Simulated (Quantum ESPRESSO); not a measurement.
# 1T-PtSSe, 1 layer: a series in biaxial strain, part 5 of 9

Aim: how the results for 1T-PtSSe, 1 layer change with biaxial strain.

Quantum ESPRESSO 7.5; plane-wave DFT, PBE, GBRV ultrasoft pseudopotentials.

So far. Step 3 (Relaxing the ions, -4 %): The relaxation lowers the energy by 33 meV an atom. Step 6 (Bands along a path, -4 %): Along this path the valence top lies between Γ and M and the conduction bottom between K and Γ.

### 7. Ground state, -4 %

Level of this step: plane-wave DFT, PBE, PseudoDojo fully relativistic norm-conserving pseudopotentials (Quantum ESPRESSO 7.5).

File m0.soc.in:

```
&control
  prefix = 'm0.soc'
  outdir = './out'
  pseudo_dir = './pseudo'
  calculation = 'scf'
  tprnfor = .true.
/
&system
  ibrav = 0
  nat = 3
  ntyp = 3
  ecutwfc = 78
  ecutrho = 312
  occupations = 'smearing'
  smearing = 'fd'
  degauss = 0.002
  noncolin = .true.
  lspinorb = .true.
  nbnd = 46
/
&electrons
  conv_thr = 1e-07
  mixing_beta = 0.4
  electron_maxstep = 120
  mixing_mode = 'plain'
/
ATOMIC_SPECIES
  Se  78.9710  Se.dojo-fr-pbe-0.4-standard.upf
  Pt  195.0840  Pt.dojo-fr-pbe-0.4-standard.upf
  S   32.0600  S.dojo-fr-pbe-0.4-standard.upf
CELL_PARAMETERS angstrom
  3.51168275904000 0.00000000000000 0.00000000000000
  -1.75584137952000 3.04120647936000 0.00000000000000
  0.00000000000000 0.00000000000000 17.12240764700000
ATOMIC_POSITIONS crystal
  Se  0.666666666700 0.333333333300 0.422517073700
  Pt  0.000000000000 0.000000000000 0.506237515400
  S   0.333333333300 0.666666666700 0.580985666900
K_POINTS automatic
  6 6 1 0 0 0
```

The run is started by

```sh
OMP_NUM_THREADS=1 mpirun -n 4 pw.x -nk 2 -in m0.soc.in > m0.soc.out
```

The log of the run:

```text
[banner, memory and clock lines left out]
Program PWSCF v.7.5 starts
[citation notice left out]

[...]
Message from routine setup:
[...]
bravais-lattice index     =            0
     lattice parameter (alat)  =       6.6361  a.u.
     unit-cell volume          =    1234.0212 (a.u.)^3
     number of atoms/cell      =            3
     number of atomic types    =            3
     number of electrons       =        40.00
     number of Kohn-Sham states=           46
     kinetic-energy cutoff     =      78.0000  Ry
     charge density cutoff     =     312.0000  Ry
     scf convergence threshold =      1.0E-07
     mixing beta               =       0.4000
     number of iterations used =            8  plain     mixing
     Exchange-correlation= PBE
                           (   1   4   3   4   0   0   0)
     Non magnetic calculation with spin-orbit

[...]
PseudoPot. # 1 for Se read from file:
     ./pseudo/Se.dojo-fr-pbe-0.4-standard.upf
     Pseudo is Norm-conserving + core correction, Zval = 16.0
     Generated using ONCVPSP code by D. R. Hamann
     Using radial grid of 1214 points, 10 beta functions with:
                l(1) =   0
                l(2) =   0
                l(3) =   1
                l(4) =   1
                l(5) =   1
                l(6) =   1
                l(7) =   2
                l(8) =   2
                l(9) =   2
               l(10) =   2

     PseudoPot. # 2 for Pt read from file:
     ./pseudo/Pt.dojo-fr-pbe-0.4-standard.upf
     Pseudo is Norm-conserving + core correction, Zval = 18.0
     Generated using ONCVPSP code by D. R. Hamann
     Using radial grid of 1374 points, 14 beta functions with:
                l(1) =   0
                l(2) =   0
                l(3) =   1
                l(4) =   1
                l(5) =   1
                l(6) =   1
                l(7) =   2
                l(8) =   2
                l(9) =   2
               l(10) =   2
               l(11) =   3
               l(12) =   3
               l(13) =   3
               l(14) =   3

     PseudoPot. # 3 for S  read from file:
     ./pseudo/S.dojo-fr-pbe-0.4-standard.upf
     Pseudo is Norm-conserving + core correction, Zval =  6.0
     Generated using ONCVPSP code by D. R. Hamann
     Using radial grid of 1146 points, 10 beta functions with:
                l(1) =   0
                l(2) =   0
                l(3) =   1
                l(4) =   1
                l(5) =   1
                l(6) =   1
                l(7) =   2
                l(8) =   2
                l(9) =   2
               l(10) =   2

     atomic species   valence    mass     pseudopotential
     Se               16.00    78.97100     Se( 1.00)
     Pt               18.00   195.08400     Pt( 1.00)
     S                 6.00    32.06000     S ( 1.00)

      6 Sym. Ops. (no inversion) found

[...]
number of k points=     7  Fermi-Dirac smearing, width (Ry)=  0.0020
[...]
Dense  grid:   115003 G-vectors     FFT dimensions: (  40,  40, 192)

     Initial potential from superposition of free atoms

     starting charge      39.9997, renormalised to      40.0000

     negative rho (up, down):  3.993E-05 0.000E+00
     Starting wfcs are   46 randomized atomic wfcs

     per-process dynamical memory:   128.1 Mb

     Self-consistent Calculation

     iteration #  1     ecut=    78.00 Ry     beta= 0.40
     Davidson diagonalization with overlap
     ethr =  1.00E-02,  avg # of iterations =  5.0

     Threshold (ethr) on eigenvalues was too large:
     Diagonalizing with lowered threshold

     Davidson diagonalization with overlap
     ethr =  9.62E-04,  avg # of iterations =  1.4

     negative rho (up, down):  9.265E-06 0.000E+00

     total energy              =    -526.06215612 Ry
     estimated scf accuracy    <       0.39162878 Ry

     iteration #  2     ecut=    78.00 Ry     beta= 0.40
[...]
negative rho (up, down):  6.167E-06 0.000E+00

[...]
total energy              =    -526.13904202 Ry
     estimated scf accuracy    <       0.37755986 Ry

     iteration #  3     ecut=    78.00 Ry     beta= 0.40
[...]
negative rho (up, down):  4.978E-06 0.000E+00

[...]
total energy              =    -526.18714438 Ry
     estimated scf accuracy    <       0.13316048 Ry

     iteration #  4     ecut=    78.00 Ry     beta= 0.40
[...]
negative rho (up, down):  7.836E-07 0.000E+00

[...]
total energy              =    -526.20053815 Ry
     estimated scf accuracy    <       0.00799585 Ry

     iteration #  5     ecut=    78.00 Ry     beta= 0.40
[...]
negative rho (up, down):  1.538E-08 0.000E+00

[...]
total energy              =    -526.20069080 Ry
     estimated scf accuracy    <       0.00171231 Ry

     iteration #  6     ecut=    78.00 Ry     beta= 0.40
[...]
total energy              =    -526.20088114 Ry
     estimated scf accuracy    <       0.00009072 Ry

     iteration #  7     ecut=    78.00 Ry     beta= 0.40
[...]
total energy              =    -526.20089717 Ry
     estimated scf accuracy    <       0.00000429 Ry

     iteration #  8     ecut=    78.00 Ry     beta= 0.40
[...]
total energy              =    -526.20089868 Ry
     estimated scf accuracy    <       0.00000114 Ry

     iteration #  9     ecut=    78.00 Ry     beta= 0.40
[...]
End of self-consistent calculation

          k = 0.0000 0.0000 0.0000 ( 14383 PWs)   bands (ev):

   -98.8447 -98.8447 -64.1216 -64.1216 -49.1744 -49.1744 -49.1506 -49.1506
   -48.3087 -48.3087 -48.2746 -48.2746 -47.4265 -47.4265 -47.3930 -47.3930
   -47.3800 -47.3800 -14.6407 -14.6407 -12.7608 -12.7608  -6.0632  -6.0632
    -5.9553  -5.9553  -5.5431  -5.5431  -3.4791  -3.4791  -3.2887  -3.2887
    -1.8569  -1.8569  -1.2202  -1.2202  -0.4435  -0.4435  -0.1503  -0.1503
     2.7494   2.7494   2.8233   2.8233   4.4656   4.4656

          k = 0.0000 0.1925 0.0000 ( 14376 PWs)   bands (ev):

   -98.8445 -98.8445 -64.1225 -64.1224 -49.1785 -49.1741 -49.1554 -49.1549
   -48.3091 -48.3090 -48.2753 -48.2727 -47.4269 -47.4255 -47.3933 -47.3933
   -47.3796 -47.3795 -14.3040 -14.2924 -12.7571 -12.7413  -5.9948  -5.9834
    -5.7940  -5.7145  -5.4591  -5.3572  -3.9693  -3.9452  -3.5393  -3.4843
    -2.4038  -2.3600  -1.1526  -1.0405  -0.5501  -0.4544  -0.2014  -0.1636
     1.4495   1.5006   2.4358   2.4439   5.1367   5.1380

[...]
the Fermi energy is     0.5546 ev

!    total energy              =    -526.20089889 Ry
     estimated scf accuracy    <       0.00000008 Ry
     smearing contrib. (-TS)   =      -0.00000000 Ry
     internal energy E=F+TS    =    -526.20089889 Ry

     The total energy is F=E-TS. E is the sum of the following terms:
     one-electron contribution =   -1960.23736020 Ry
     hartree contribution      =     976.20435829 Ry
     xc contribution           =    -102.43402296 Ry
     ewald contribution        =     560.26612599 Ry

     convergence has been achieved in   9 iterations

     Forces acting on atoms (cartesian axes, Ry/au):

     atom    1 type  1   force =     0.00000000    0.00000000   -0.00107405
     atom    2 type  2   force =     0.00000000   -0.00000000   -0.00025116
     atom    3 type  3   force =     0.00000000    0.00000000    0.00132520

     Total force =     0.001724     Total SCF correction =     0.001464
     SCF correction compared to forces is large: reduce conv_thr to get better values

[...]
```

It took 92 s on 4 MPI ranks of Arm Neoverse N1, shared host; peak memory 0.92 GiB; 6.1 min of CPU time.

Read from the output:

- free energy: -7159.3280 eV
- Fermi energy: 0.5546 eV
- valence top, on the run's zero: -0.1503 eV
- conduction bottom, on the run's zero: 1.288 eV
- gap by band count: 1.438 eV

### 8. Bands along a path, -4 %

File m0.soc.bands.in:

```
&control
  prefix = 'm0.soc.bands'
  outdir = './out'
  pseudo_dir = './pseudo'
  calculation = 'bands'
/
&system
  ibrav = 0
  nat = 3
  ntyp = 3
  ecutwfc = 78
  ecutrho = 312
  occupations = 'smearing'
  smearing = 'fd'
  degauss = 0.002
  noncolin = .true.
  lspinorb = .true.
  nbnd = 46
/
&electrons
  conv_thr = 1e-07
  mixing_beta = 0.4
  electron_maxstep = 120
  mixing_mode = 'plain'
/
ATOMIC_SPECIES
  Se  78.9710  Se.dojo-fr-pbe-0.4-standard.upf
  Pt  195.0840  Pt.dojo-fr-pbe-0.4-standard.upf
  S   32.0600  S.dojo-fr-pbe-0.4-standard.upf
CELL_PARAMETERS angstrom
  3.51168275904000 0.00000000000000 0.00000000000000
  -1.75584137952000 3.04120647936000 0.00000000000000
  0.00000000000000 0.00000000000000 17.12240764700000
ATOMIC_POSITIONS crystal
  Se  0.666666666700 0.333333333300 0.422517073700
  Pt  0.000000000000 0.000000000000 0.506237515400
  S   0.333333333300 0.666666666700 0.580985666900
K_POINTS crystal_b
4
  0.0000000000 0.0000000000 0.0000000000 10
  0.5000000000 0.0000000000 0.0000000000 10
  0.3333333333 0.3333333333 0.0000000000 10
  0.0000000000 0.0000000000 0.0000000000 1
```

The run is started by

```sh
cp -r out/m0.soc.save out/m0.soc.bands.save
cp out/m0.soc.xml out/m0.soc.bands.xml
OMP_NUM_THREADS=1 mpirun -n 4 pw.x -nk 4 -in m0.soc.bands.in > m0.soc.bands.out
```

The log of the run:

```text
[banner, memory and clock lines left out]
Program PWSCF v.7.5 starts
[citation notice left out]

[...]
Message from routine setup:
[...]
bravais-lattice index     =            0
     lattice parameter (alat)  =       6.6361  a.u.
     unit-cell volume          =    1234.0212 (a.u.)^3
     number of atoms/cell      =            3
     number of atomic types    =            3
     number of electrons       =        40.00
     number of Kohn-Sham states=           46
     kinetic-energy cutoff     =      78.0000  Ry
     charge density cutoff     =     312.0000  Ry
     Exchange-correlation= PBE
                           (   1   4   3   4   0   0   0)
     Non magnetic calculation with spin-orbit

[...]
PseudoPot. # 1 for Se read from file:
     ./pseudo/Se.dojo-fr-pbe-0.4-standard.upf
     Pseudo is Norm-conserving + core correction, Zval = 16.0
     Generated using ONCVPSP code by D. R. Hamann
     Using radial grid of 1214 points, 10 beta functions with:
                l(1) =   0
                l(2) =   0
                l(3) =   1
                l(4) =   1
                l(5) =   1
                l(6) =   1
                l(7) =   2
                l(8) =   2
                l(9) =   2
               l(10) =   2

     PseudoPot. # 2 for Pt read from file:
     ./pseudo/Pt.dojo-fr-pbe-0.4-standard.upf
     Pseudo is Norm-conserving + core correction, Zval = 18.0
     Generated using ONCVPSP code by D. R. Hamann
     Using radial grid of 1374 points, 14 beta functions with:
                l(1) =   0
                l(2) =   0
                l(3) =   1
                l(4) =   1
                l(5) =   1
                l(6) =   1
                l(7) =   2
                l(8) =   2
                l(9) =   2
               l(10) =   2
               l(11) =   3
               l(12) =   3
               l(13) =   3
               l(14) =   3

     PseudoPot. # 3 for S  read from file:
     ./pseudo/S.dojo-fr-pbe-0.4-standard.upf
     Pseudo is Norm-conserving + core correction, Zval =  6.0
     Generated using ONCVPSP code by D. R. Hamann
     Using radial grid of 1146 points, 10 beta functions with:
                l(1) =   0
                l(2) =   0
                l(3) =   1
                l(4) =   1
                l(5) =   1
                l(6) =   1
                l(7) =   2
                l(8) =   2
                l(9) =   2
               l(10) =   2

     atomic species   valence    mass     pseudopotential
     Se               16.00    78.97100     Se( 1.00)
     Pt               18.00   195.08400     Pt( 1.00)
     S                 6.00    32.06000     S ( 1.00)

      6 Sym. Ops. (no inversion) found

[...]
number of k points=    31  Fermi-Dirac smearing, width (Ry)=  0.0020
[...]
Dense  grid:   115003 G-vectors     FFT dimensions: (  40,  40, 192)

     The potential is recalculated from file :
     ./out/m0.soc.bands.save/charge-density

     Starting wfcs are   46 randomized atomic wfcs

     Band Structure Calculation
     Davidson diagonalization with overlap

     ethr =  2.50E-10,  avg # of iterations = 36.3

     End of band structure calculation

          k = 0.0000 0.0000 0.0000 ( 14383 PWs)   bands (ev):

   -98.8409 -98.8409 -64.1179 -64.1179 -49.1706 -49.1706 -49.1468 -49.1468
   -48.3101 -48.3101 -48.2760 -48.2760 -47.4280 -47.4280 -47.3944 -47.3944
   -47.3814 -47.3814 -14.6393 -14.6393 -12.7595 -12.7595  -6.0609  -6.0609
    -5.9521  -5.9521  -5.5402  -5.5402  -3.4758  -3.4758  -3.2853  -3.2853
    -1.8558  -1.8558  -1.2182  -1.2182  -0.4423  -0.4423  -0.1490  -0.1490
     2.7507   2.7507   2.8248   2.8248   4.4649   4.4649

          k = 0.0500 0.0289 0.0000 ( 14405 PWs)   bands (ev):

   -98.8409 -98.8409 -64.1180 -64.1179 -49.1715 -49.1701 -49.1473 -49.1473
   -48.3101 -48.3101 -48.2765 -48.2755 -47.4282 -47.4277 -47.3945 -47.3945
   -47.3814 -47.3814 -14.6091 -14.6056 -12.7609 -12.7557  -6.0558  -6.0206
    -5.9456  -5.9448  -5.5571  -5.5115  -3.5067  -3.5044  -3.3216  -3.3179
    -1.9281  -1.8465  -1.2795  -1.1903  -0.4465  -0.4353  -0.1532  -0.1491
     2.5725   2.5752   2.7511   2.7520   4.5429   4.5445

[...]
```

It took 4.2 min on 4 MPI ranks; peak memory 0.98 GiB; 17 min of CPU time.

This step gave:

* valence top, on the run's zero: -0.1415 eV
* conduction bottom, on the run's zero: 1.091 eV
* gap by band count: 1.232 eV

Band numbers count within the set of bands kept for display. Electronic bands along the path, in eV, zero at the highest filled level of the SCF mesh; v1 is the highest filled band, c1 the lowest empty one:

```tsv
point	v4	v3	v2	v1	c1	c2	c3	c4
Γ	-0.29	-0.29	0.00	0.00	2.90	2.90	2.98	2.98
halfway	-0.71	-0.51	-0.27	-0.21	1.36	1.45	2.47	2.48
M	-1.76	-1.76	-1.62	-1.62	2.50	2.50	2.66	2.66
halfway	-1.55	-1.44	-1.01	-0.88	1.67	1.78	2.31	2.43
K	-1.25	-1.03	-1.01	-0.75	1.44	1.44	1.93	2.06
halfway	-0.93	-0.72	-0.31	-0.12	1.51	1.60	1.92	1.98
Γ	-0.29	-0.29	0.00	0.00	2.90	2.90	2.98	2.98
```

Along this path the valence top lies between Γ and M and the conduction bottom between K and Γ.

(Part 5 of 9 ends here.)

[Logs are printed without paths, hosts, clocks, repeated set-up lines and the standing remarks that a program may print on its own settings, such as how far it seeks lower states.]

[Hosts, paths, dates, database ids (printed as entryN), source tags and the programs' standing remarks are cut or masked in the printed files.]

[Maps of the electrostatic potential energy from the unnamed code leave out the sawtooth potential of an applied field or a dipole correction, so their vacuum need not be flat; planar profiles and work functions include it.]
